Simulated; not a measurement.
## The stack of F-CC-F chair under H-CC-H chair, upper layer turned by 180° under a gate

Wanted: Fermi level and gate voltage of the stack of F-CC-F chair under H-CC-H chair, upper layer turned by 180° as it is charged.

Calculated with an electronic-structure code; plane-wave DFT, LDA, built-in PAW.

### 1. The starting structure

The cell holds 8 atoms: 2 F, 4 C and 2 H. Cell: a = 2.508 Å, b = 2.508 Å, c = 26.313 Å, α = 90.0°, β = 90.0°, γ = 120.0°. Regions: layer 1: F-CC-F chair, 4 atoms (2 F and 2 C); layer 2: H-CC-H chair, 4 atoms (2 H and 2 C). Vacuum lies along c.

As a file:

```cif
data_structure
_symmetry_space_group_name_H-M 'P 1'
_symmetry_Int_Tables_number 1
_cell_length_a 2.5080
_cell_length_b 2.5080
_cell_length_c 26.3133
_cell_angle_alpha 90.000
_cell_angle_beta 90.000
_cell_angle_gamma 120.000
_cell_volume 143.34
loop_
_atom_site_label
_atom_site_type_symbol
_atom_site_fract_x
_atom_site_fract_y
_atom_site_fract_z
_atom_site_occupancy
F1 F 0.66667 0.33333 0.34203 1
C2 C 0.66667 0.33333 0.39258 1
C3 C 0.33333 0.66667 0.41183 1
F4 F 0.33333 0.66667 0.46238 1
H5 H 0.66667 0.33333 0.55739 1
C6 C 0.66667 0.33333 0.59805 1
C7 C 0.00000 0.00000 0.61730 1
H8 H 0.00000 0.00000 0.65797 1
```

### 2. Relaxing the slab

The starting cell is a guess, so the in-plane lattice and the atoms are relaxed first, with the slab cut off from its images along the normal. The program lengthens the vector along the normal by itself, so c and the volume that it reports differ from the typed ones.

Input file input.yaml:

```yaml
crystal:
  lattice:
    - [2.508, 0.0, 0.0]
    - [-1.254, 2.1719917127, 0.0]
    - [0.0, 0.0, 26.3133333333]
  atoms:
    - { symbol: F, position: [0.6666666667, 0.3333333333, 0.342031923] }
    - { symbol: C, position: [0.6666666667, 0.3333333333, 0.3925766405] }
    - { symbol: C, position: [0.3333333333, 0.6666666667, 0.411831771] }
    - { symbol: F, position: [0.3333333333, 0.6666666667, 0.4623764885] }
    - { symbol: H, position: [0.6666666667, 0.3333333333, 0.557385356] }
    - { symbol: C, position: [0.6666666667, 0.3333333333, 0.5980491513] }
    - { symbol: C, position: [0.0, 0.0, 0.6173042817] }
    - { symbol: H, position: [0.0, 0.0, 0.657968077] }
  periodic: [true, true, false]
kpoints:
  mp_grid: { grid: [18, 18, 1] }
hamiltonian:
  xc: lda
scf:
  occupations: { method: fermi_dirac, width: 0.05 }
  convergence: { dr2_threshold: 1.0e-09 }
relax:
  f_tol: 0.004
  max_steps: 90
  cell: {}
output:
  write_potential: true
  write_density: true
  volumetric_format: npy
```

On the command line:

```sh
$ dft run input.yaml --threads 4 --pin off --max-ram 6144MiB --backend cpu --events-out ev --progress --plain --runs-dir out
```

Numbers of over 12 decimals in the logs are rounded to 6 here.

The log of the run:

```text
Warning: crystal.periodic: the lattice vector that does not repeat stood 0.000° off the slab's normal, 26.313 Å along it as the deck builds it. The run solves the slab on a vector along the normal, 40.427 Å long, with every atom where it was (on the deck's vector they left 18.00 Å outside them, and the widest stretch free of ions among them is 2.50 Å). A fractional position that the run reports is one of the run's ce [...]
Warning: relax.cell: scf.convergence.dr2_threshold = 1e-9 eV is looser than the 2.38536688762e-10 eV advised for a relaxation that steers and ends on the stress (1e-10 eV for each atom of the cell: 8, times the square of relax.cell.stress_2d_tol = 0.05 N/m over 18.3 Å (the atoms' height at the walk's start and 5 Å past either face), 2.730e-2 GPa, over a crystal's default 0.05). What an SCF threshold leaves in a stress goes as its square root, and in the free energy as the threshold itself, and one threshold admits the most on a small cell: [figures from the program's tests cut] Set scf.convergence.dr2_threshold to 2.38536688762e-10 eV or tighter. [rest of the remark cut]
crystal.periodic: the lattice vector that does not repeat stood 0.000° off the slab's normal, 26.313 Å along it as the deck builds it. The run solves the slab on a vector along the normal, 40.427 Å long, with every atom where it was (on the deck's vector they left 18.00 Å outside them, and the widest stretch free of ions among them is 2.50 Å). A fractional position that the run reports is one of the run's cell, which [...]
Engine: dft, aarch64-unknown-linux-gnu
Pseudopotentials: kind: paw
Pseudopotential: F, paw, valence charge 7, recommended cutoff 420 eV (normal), F.paw
Pseudopotential: C, paw, valence charge 4, recommended cutoff 420 eV (normal), C.paw
Pseudopotential: H, paw, valence charge 1, recommended cutoff 420 eV (normal), H.paw
Functional definition: SPW92
  exchange = slater_x
  correlation = pw_c
Crystal: 8 atoms, lattice volume = 220.218 Å³
Basis set: ecut = 420 eV, 4305 PW (Γ)
Bands: 24, of which v1, the nominal top of the filled ones, is band 16 counted from 1 (15 counted from 0)
Symmetry: 6 space group operations
Space group: P3m1 (ITA 156), of the structure as read, at distance tolerance 6.0e-5 Å
k-points: 37 of 324 (time reversal used)
Non-local potential: F, projectors of the file, l = 0: 2, l = 1: 2, l = 2: 1
Non-local potential: C, projectors of the file, l = 0: 2, l = 1: 2, l = 2: 1
Non-local potential: H, projectors of the file, l = 0: 2, l = 1: 1
PAW form: soft (Blöchl's): semilocal exchange-correlation on the pseudo side does not see the compensation charge
PAW frozen core: F, regenerated for the run's functional, and the local potential with it (the file was generated under x = pbe(κ = 0.804, μ = 0.219515), c = pbe(β = 0.066725))
PAW frozen core: C, regenerated for the run's functional, and the local potential with it (the file was generated under x = pbe(κ = 0.804, μ = 0.219515), c = pbe(β = 0.066725))
PAW one-centre angular grid: F, 110 points (default); XC on 64 Gauss nodes
PAW one-centre angular grid: C, 110 points (default); XC on 64 Gauss nodes
PAW one-centre angular grid: H, 110 points (default); XC on 64 Gauss nodes
Initial density: superposition of atomic densities (neutral atoms: chi_scale 0, normalization atom), corrected by the library's trained network
Initial wavefunctions: pseudopotential atomic-orbital guess
Functional: x = slater, c = lda
SCF iter   1: F=—  HF=-2589.056043 eV  |F-HF|=—  |Δ(HF+E_count)|=         —  Δρ=7.22e-3  dr2=1.72e-1  ethr=1.77e-3  ⟨swp⟩=12.1  Hψ=7415  notcnv=0  defer=30
preconditioner: auto → Resta (q_TF=auto, 1.978 Å⁻¹)  ε∞=1.6  [insulator: Δε(μ)=2.601 eV  Ē_g=17.820 eV  σ=0.050 eV  W_gap=1.00  n_scr=24 (ndim 8)  ℏωp=14.2 eV  f_vac=0.729  D(μ)=0.00/eV (n_scr^D=0)  ε∞_Penn≈1.6  vacuum switching on, ρ_ref=2.3e-2 e/Å³]
SCF iter   2: F=—  HF=-2588.990928 eV  |F-HF|=—  |Δ(HF+E_count)|=   6.51e-2  Δρ=2.91e-3  dr2=2.52e-2  ethr=5.38e-4  ⟨swp⟩=4.3  Hψ=2100  notcnv=0  defer=100
SCF iter   3: F=—  HF=-2588.982043 eV  |F-HF|=—  |Δ(HF+E_count)|=   8.89e-3  Δρ=1.70e-3  dr2=7.64e-3  ethr=7.87e-5  ⟨swp⟩=4.2  Hψ=2354  notcnv=0  defer=101
SCF iter   4: F=—  HF=-2588.980327 eV  |F-HF|=—  |Δ(HF+E_count)|=   1.72e-3  Δρ=7.16e-4  dr2=1.04e-3  ethr=2.39e-5  ⟨swp⟩=3.2  Hψ=1754  notcnv=0  defer=101
SCF iter   5: F=—  HF=-2588.980216 eV  |F-HF|=—  |Δ(HF+E_count)|=   1.11e-4  Δρ=2.99e-4  dr2=1.52e-4  ethr=3.25e-6  ⟨swp⟩=2.9  Hψ=1645  notcnv=0  defer=101
SCF iter   6: F=—  HF=-2588.980199 eV  |F-HF|=—  |Δ(HF+E_count)|=   1.64e-5  Δρ=7.87e-5  dr2=1.32e-5  ethr=4.74e-7  ⟨swp⟩=2.8  Hψ=1526  notcnv=0  defer=101
SCF iter   7: F=—  HF=-2588.980208 eV  |F-HF|=—  |Δ(HF+E_count)|=   8.70e-6  Δρ=2.92e-5  dr2=2.53e-5  ethr=4.11e-8  ⟨swp⟩=3.1  Hψ=1590  notcnv=0  defer=101
SCF iter   8: F=—  HF=-2588.980203 eV  |F-HF|=—  |Δ(HF+E_count)|=   5.19e-6  Δρ=1.06e-5  dr2=9.95e-7  ethr=4.11e-8  ⟨swp⟩=2.2  Hψ=967  notcnv=0  defer=101
SCF iter   9: F=—  HF=-2588.980230 eV  |F-HF|=—  |Δ(HF+E_count)|=   2.68e-5  Δρ=3.68e-6  dr2=1.00e-7  ethr=3.11e-9  ⟨swp⟩=2.8  Hψ=1591  notcnv=0  defer=101
SCF iter  10: F=—  HF=-2588.980230 eV  |F-HF|=—  |Δ(HF+E_count)|=   1.66e-8  Δρ=9.03e-7  dr2=2.29e-9  ethr=3.14e-10  ⟨swp⟩=2.9  Hψ=1416  notcnv=0  defer=101
SCF iter  11: F=-2588.980230 eV  HF=-2588.980230 eV  |F-HF|=1.94e-10  |Δ(HF+E_count)|=  7.23e-11  Δρ=4.62e-7  dr2=3.86e-10  ethr=3.13e-12  ⟨swp⟩=11.0  Hψ=6338  notcnv=0
SCF 1 converged in 11 iterations: F = -2588.980230 eV  dr2 = 3.86e-10
  greatest PAW one-centre occupation: 0.930 electrons in one spin orbital (limit 2), on the F atom at site 0 (counted from 0), in its partial waves of l = 0
relax step   1: F+E_penalty+E_count = -2588.98022958 eV  Δ(F+E_penalty+E_count) = +0.000e0 eV  max|allowed force component| = 2.877e0 eV/Å  Δτ_max = 0.0000 Å  P = +4.692 N/m  Ω = 220.218 Å³  fix = [c, alpha, beta]  reactions: c +0.000 N/m  (11 SCF iters, accepted)
Crystal: 8 atoms, lattice volume = 224.197 Å³
Basis set: ecut = 420 eV, 4413 PW (Γ)
Initial density: handed on by an earlier stage of this run
Initial wavefunctions: those handed on with the density
iter 1 solved again at ethr=9.06e-4 eV; its pass at ethr=3.10e-3 eV (dr2=2.90e-1 eV) is discarded
SCF iter   1: F=—  HF=-2589.166949 eV  |F-HF|=—  |Δ(HF+E_count)|=         —  Δρ=2.05e-2  dr2=2.91e-1  ethr=9.06e-4  ⟨swp⟩=2.9  Hψ=6447  notcnv=0  defer=3
[...]
relax step   3: F+E_penalty+E_count = -2589.11286036 eV  Δ(F+E_penalty+E_count) = -1.613e-2 eV  max|allowed force component| = 2.171e-1 eV/Å  Δτ_max = 0.0810 Å  P = -0.294 N/m  Ω = 224.106 Å³  energy of the carried Pulay correction = -8.363e-3 eV  fix = [c, alpha, beta]  reactions: c -0.000 N/m  (10 SCF iters, accepted)
[...]
relax step   4: F+E_penalty+E_count = -2589.11336256 eV  Δ(F+E_penalty+E_count) = -5.022e-4 eV  max|allowed force component| = 7.674e-2 eV/Å  Δτ_max = 0.0028 Å  P = -0.301 N/m  Ω = 224.164 Å³  energy of the carried Pulay correction = -8.487e-3 eV  fix = [c, alpha, beta]  reactions: c -0.000 N/m  (7 SCF iters, accepted)
[...]
relax step   5: F+E_penalty+E_count = -2589.11388644 eV  Δ(F+E_penalty+E_count) = -5.239e-4 eV  max|allowed force component| = 6.799e-3 eV/Å  Δτ_max = 0.0024 Å  P = -0.023 N/m  Ω = 223.976 Å³  energy of the carried Pulay correction = -8.086e-3 eV  fix = [c, alpha, beta]  reactions: c -0.000 N/m  (7 SCF iters, accepted)
[...]
relax step   6: F+E_penalty+E_count = -2589.11392629 eV  Δ(F+E_penalty+E_count) = -3.985e-5 eV  max|allowed force component| = 8.392e-4 eV/Å  Δτ_max = 0.0004 Å  P = +0.001 N/m  Ω = 223.958 Å³  energy of the carried Pulay correction = -8.048e-3 eV  fix = [c, alpha, beta]  reactions: c +0.000 N/m  (6 SCF iters, accepted)
[...]
relax step   7: F+E_penalty+E_count = -2589.12267334 eV  Δ(F+E_penalty+E_count) = -8.747e-3 eV  max|allowed force component| = 2.454e-3 eV/Å  Δτ_max = 0.0000 Å  P = +0.287 N/m  Ω = 223.958 Å³  fix = [c, alpha, beta]  reactions: c +0.000 N/m  stress off target by 2.87e-1 N/m on what of the cell is left free  SCF on the basis re-selected at this cell (its energy is not comparable with the rows above)  (6 SCF iters)
[...]
relax step   8: F+E_penalty+E_count = -2589.12228833 eV  Δ(F+E_penalty+E_count) = +3.850e-4 eV  max|allowed force component| = 1.683e-3 eV/Å  Δτ_max = 0.0002 Å  P = +0.014 N/m  Ω = 224.162 Å³  energy of the carried Pulay correction = -4.322e-4 eV  fix = [c, alpha, beta]  reactions: c +0.000 N/m  (6 SCF iters, accepted)
iter 1 solved again at ethr=4.03e-7 eV; its pass at ethr=3.10e-3 eV (dr2=1.29e-4 eV) is discarded
SCF iter   1: F=—  HF=-2589.122776 eV  |F-HF|=—  |Δ(HF+E_count)|=         —  Δρ=8.13e-6  dr2=2.15e-8  ethr=4.03e-7  ⟨swp⟩=5.5  Hψ=11048  notcnv=0
eigensolver tolerance schedule: the retry pair's looser diagonalisation over-reported the residual by 5997.66 of it (diagonalisation noise at 3.53 of the residual, at the tolerance the schedule requests for it); recorded, not acted on — ethr = c·dr2/N_el stays at c = 1.0e-1
preconditioner: auto → Resta (q_TF=auto, 1.972 Å⁻¹)  ε∞=1.7  [insulator: Δε(μ)=0.267 eV  Ē_g=15.593 eV  σ=0.050 eV  W_gap=0.86  n_scr=24 (ndim 8)  ℏωp=13.1 eV  f_vac=0.738  D(μ)=0.02/eV (n_scr^D=0)  ε∞_Penn≈1.7  vacuum switching on, ρ_ref=1.8e-2 e/Å³]
SCF iter   2: F=—  HF=-2589.122810 eV  |F-HF|=—  |Δ(HF+E_count)|=   3.36e-5  Δρ=3.67e-6  dr2=5.07e-9  ethr=6.71e-11  ⟨swp⟩=5.0  Hψ=2782  notcnv=0
SCF iter   3: F=—  HF=-2589.122810 eV  |F-HF|=—  |Δ(HF+E_count)|=   1.00e-9  Δρ=1.24e-6  dr2=2.23e-9  ethr=1.58e-11  ⟨swp⟩=3.1  Hψ=1685  notcnv=0
SCF iter   4: F=-2589.122810 eV  HF=-2589.122810 eV  |F-HF|=9.09e-13  |Δ(HF+E_count)|=  4.09e-10  Δρ=3.01e-7  dr2=2.38e-10  ethr=3.13e-12  ⟨swp⟩=17.7  Hψ=7909  notcnv=0
SCF 9 converged in 4 iterations: F = -2589.122810 eV  dr2 = 2.38e-10
relax step   9: F+E_penalty+E_count = -2589.12280955 eV  Δ(F+E_penalty+E_count) = -5.212e-4 eV  max|allowed force component| = 1.776e-3 eV/Å  Δτ_max = 0.0000 Å  P = +0.023 N/m  Ω = 224.162 Å³  fix = [c, alpha, beta]  reactions: c +0.000 N/m  stress off target by 2.26e-2 N/m on what of the cell is left free  SCF on the basis re-selected at this cell (its energy is not comparable with the rows above)  (4 SCF iters)
basis re-selected at this cell: Δ(F+E_penalty+E_count) = -5.212e-4 eV, ΔP = +0.009 N/m vs the last step (what re-selecting the basis moved, of the pressure what is left beyond the Pulay correction that the steps carried, after the strain that the cell walked since its last selection, with what the two solves' SCF thresholds leave and, on support functions, any second-order correction that the steps lacked; it is no m [...]
WARN: The output density's exchange-correlation potential varies sharply where the density is thin. Do not read a vacuum level from v_tot or v_xc, or from such a field of the output density. On a cell that repeats whose density bears no net charge and no dipole along the vacuum's axis use v_es (v_loc + v_h of the components); under efield.dipole_correction with no amplitude use v_es + v_field, which holds any externa [...]
SCF converged after 4 iterations
Free energy (F): -2589.122810 eV
Harris-Foulkes:  -2589.122810 eV  (|F-HF|=9.09e-13)
Internal energy: -2589.122537 eV  (E = F + TS)
E sigma→0 (E₀):  -2589.122673 eV
Entropy (-TS):   -0.000273 eV (-0.034 meV/atom)
Fermi energy:    -4.884580 eV
--- Per-component energies (eV) ---
  E_band       = -510.458862
  E_kinetic    = 804.483580
  E_local      = -119848.091942  (includes V_loc(G=0)·N_el)
  E_nonlocal   = 266.040035
  E_hartree    = 59447.303794
  E_xc         = -364.355514
  E_vxc        = -462.208431  (∫ρ·V_xc dr)
  E_paw        = -742.957861  (= ΣΔE_a)
  E_vpaw       = -165.291843  (= ΣTr[D̂ρ^β])
  E_aug_tail   = 0.001428  (compensation charges beyond the density's cutoff)
  E_ewald      = 57847.976111
  E_core_change = 0.477833  (= ΣΔE_core)
  E_smearing   = -0.000273  (= −TS)
  E_closure    = -0.000000  (closes the sum)
  Σ components = -2589.122810   (vs F -2589.122810, Δ=0.00e0)
--- Forces (eV/Å), atoms counted from 1 ---
  atom   1  F      0.00000000    -0.00000000     0.00014408
  atom   2  C      0.00000000     0.00000000    -0.00128652
  atom   3  C      0.00000000    -0.00000000    -0.00055597
  atom   4  F     -0.00000000     0.00000000     0.00136678
  atom   5  H      0.00000000     0.00000000     0.00024339
  atom   6  C     -0.00000000    -0.00000000    -0.00123734
  atom   7  C     -0.00000000     0.00000000     0.00167216
  atom   8  H      0.00000000    -0.00000000    -0.00117682
  max |Σ_I F_I| component: 8.30e-4 eV/Å
--- 2D stress c σ (N/m, compression-positive) ---
        0.022592      -0.000000      -0.000000
       -0.000000       0.022592       0.000000
       -0.000000       0.000000       0.000000
  P = ½ c Tr σ = 0.0226 N/m
--- Band table (eV; the first three rows and the last of 37) ---
  k-point 0: bands = [... 12 lower, -7.8362, -7.6641, -5.0365, -5.0365, -4.7696, -1.0838, -0.2291, -0.2216, ... 4 higher]
  k-point 1: bands = [... 12 lower, -7.9219, -7.6269, -5.3863, -5.1867, -4.5844, -0.9981, -0.2122, -0.1038, ... 4 higher]
  k-point 2: bands = [... 12 lower, -8.1409, -7.5306, -6.3087, -5.5830, -4.1563, -0.7515, -0.1233, 0.1947, ... 4 higher]
  k-point 36: bands = [... 12 lower, -11.8149, -11.2069, -8.8806, -8.8787, 1.1846, 1.3041, 2.9123, 2.9554, ... 4 higher]
  the weakly bound empty levels are not read free of the cell's end (no_gap_told)
--- Relaxed structure (7 steps of the walk, 7 accepted, 2 SCFs on fresh bases) ---
  F+E_penalty+E_count = -2589.12280955 eV   max|allowed force component| = 1.776e-3 eV/Å   (the final SCF, on the basis selected at the relaxed cell)
  cell:  # Å, volume = 224.1620 Å³
    - [2.530357, 0, 0]
    - [-1.265178, 2.191353, 0]
    - [0, 0, 40.426667]
  atoms:
    - { symbol: F, position: [0.666667, 0.333333, 0.225550] }
    - { symbol: C, position: [0.666667, 0.333333, 0.259014] }
    - { symbol: C, position: [0.333333, 0.666667, 0.271224] }
    - { symbol: F, position: [0.333333, 0.666667, 0.304731] }
    - { symbol: H, position: [0.666667, 0.333333, 0.359081] }
    - { symbol: C, position: [0.666667, 0.333333, 0.386663] }
    - { symbol: C, position: [2.1372588187212436e-17, 1.5034270125670836e-17, 0.397719] }
    - { symbol: H, position: [2.4711018418022858e-17, 1.503427012567085e-17, 0.425306] }
```

The job ended after 36 s (4 threads of Arm Neoverse V2, shared host; peak memory 0.54 GiB; 2.3 min of CPU time).

Step by step:

```tsv
step	energy less that of the first step (eV)	largest force component (eV/Å)	volume (Å³)
1	0.0000	2.8773	220.22
2	-0.1165	0.5984	224.20
3	-0.1326	0.2171	224.11
4	-0.1331	0.0767	224.16
5	-0.1337	0.0068	223.98
6	-0.1337	0.0008	223.96
7*	-0.1424	0.0025	223.96
8	-0.1421	0.0017	224.16
9*	-0.1426	0.0018	224.16
```

Relaxation steps marked * repeat the geometry before them on a plane-wave basis chosen anew for their cell, so energy and pressure can jump there.

Forces are held to the 6 operations that the run works with; a distortion that breaks them can't arise in this run.

```tsv
cell as run	before	after	change
a (Å)	2.508	2.530	+0.9 %
b (Å)	2.508	2.530	+0.9 %
```

The atoms that moved most (Å, along periodic axes as changes of fractional coordinates times the final cell, across vacuum about the mean position):

```tsv
atom	dx	dy	dz	length
C7	0.000	0.000	-0.165	0.165
F4	0.000	0.000	0.153	0.153
H5	0.000	0.000	-0.150	0.150
C2	0.000	0.000	0.141	0.141
C3	0.000	0.000	0.128	0.128
H8	0.000	0.000	-0.120	0.120
F1	0.000	0.000	0.118	0.118
C6	0.000	0.000	-0.105	0.105
```

Numbers from this step:

| Quantity | Value |
| --- | --- |
| energy at zero smearing | -2589.1227 eV |

The lattice constant a goes from 2.508 to 2.530 Å.

(Part 1 of 4 ends here.)

[Logs are printed without paths, hosts, clocks, repeated set-up lines and the standing remarks that a program may print on its own settings, such as how far it seeks lower states.]

[Hosts, paths, dates, database ids (printed as entryN), source tags and the programs' standing remarks are cut or masked in the printed files.]

[Maps of the electrostatic potential energy from the program leave out the sawtooth potential of an applied field or a dipole correction, so their vacuum need not be flat; planar profiles and work functions include it.]
